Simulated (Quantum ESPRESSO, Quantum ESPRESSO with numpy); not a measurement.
# Calculated records

```
! title: Band extrema and thermoelectric coefficients of ZrC (invented, zincblende type)
! method: DFT PBE, scalar-relativistic, plane waves, PseudoDojo stringent norm-conserving pseudopotentials
! program: Quantum ESPRESSO 7.5 and Quantum ESPRESSO with numpy post-processing
! settings of one run: cutoff 82 Ry, 10×10×10 k-mesh, fixed occupations, SCF threshold 1.00e-11 Ry
! cost: 8 runs, 2.2 min in all on 4 MPI ranks of Arm Neoverse V2, shared host (the runs of this entry)
! notes: The structure was built from a prototype and need not be the compound’s stable phase. Semilocal functionals usually give gaps that are too small, and light masses that are too light along with them. Spin–orbit coupling is left out, which can shift and split bands of the heavier elements. The structure was built on a prototype and is not known to exist; its stability against other structures was not tested.
! gap: 0.484 eV, indirect
! valence-band maximum: X
! conduction-band minimum: k = (0.1, -0.56, -0.35)
! electron masses (mₑ): 0.208, 0.369, 10.1
! electron valleys: 24
! hole valleys: 3
! hole masses along [100], from the top branch down (mₑ): 0.575, 0.575
! hole masses along [111], from the top branch down (mₑ): 0.998, 0.821
! Seebeck coefficient at 300 K, n-type 1e19 cm⁻³ (x, y, z): -530, -530, -530 µV/K
! Seebeck coefficient at 300 K, p-type 1e19 cm⁻³ (x, y, z): 588, 588, 588 µV/K
CELL_PARAMETERS angstrom
0.00000 2.54584 2.54584
2.54584 0.00000 2.54584
2.54584 2.54584 0.00000
ATOMIC_POSITIONS crystal
Zr 0.00000 0.00000 0.00000
C 0.25000 0.25000 0.25000
```

[Launcher and loader lines and one remark on files are left out of these logs.]

[Logs are printed without paths, hosts, clocks, repeated set-up lines and the standing remarks that a program may print on its own settings, such as how far it seeks lower states.]

[Hosts, paths, dates, database ids (printed as entryN), source tags and the programs' standing remarks are cut or masked in the printed files.]
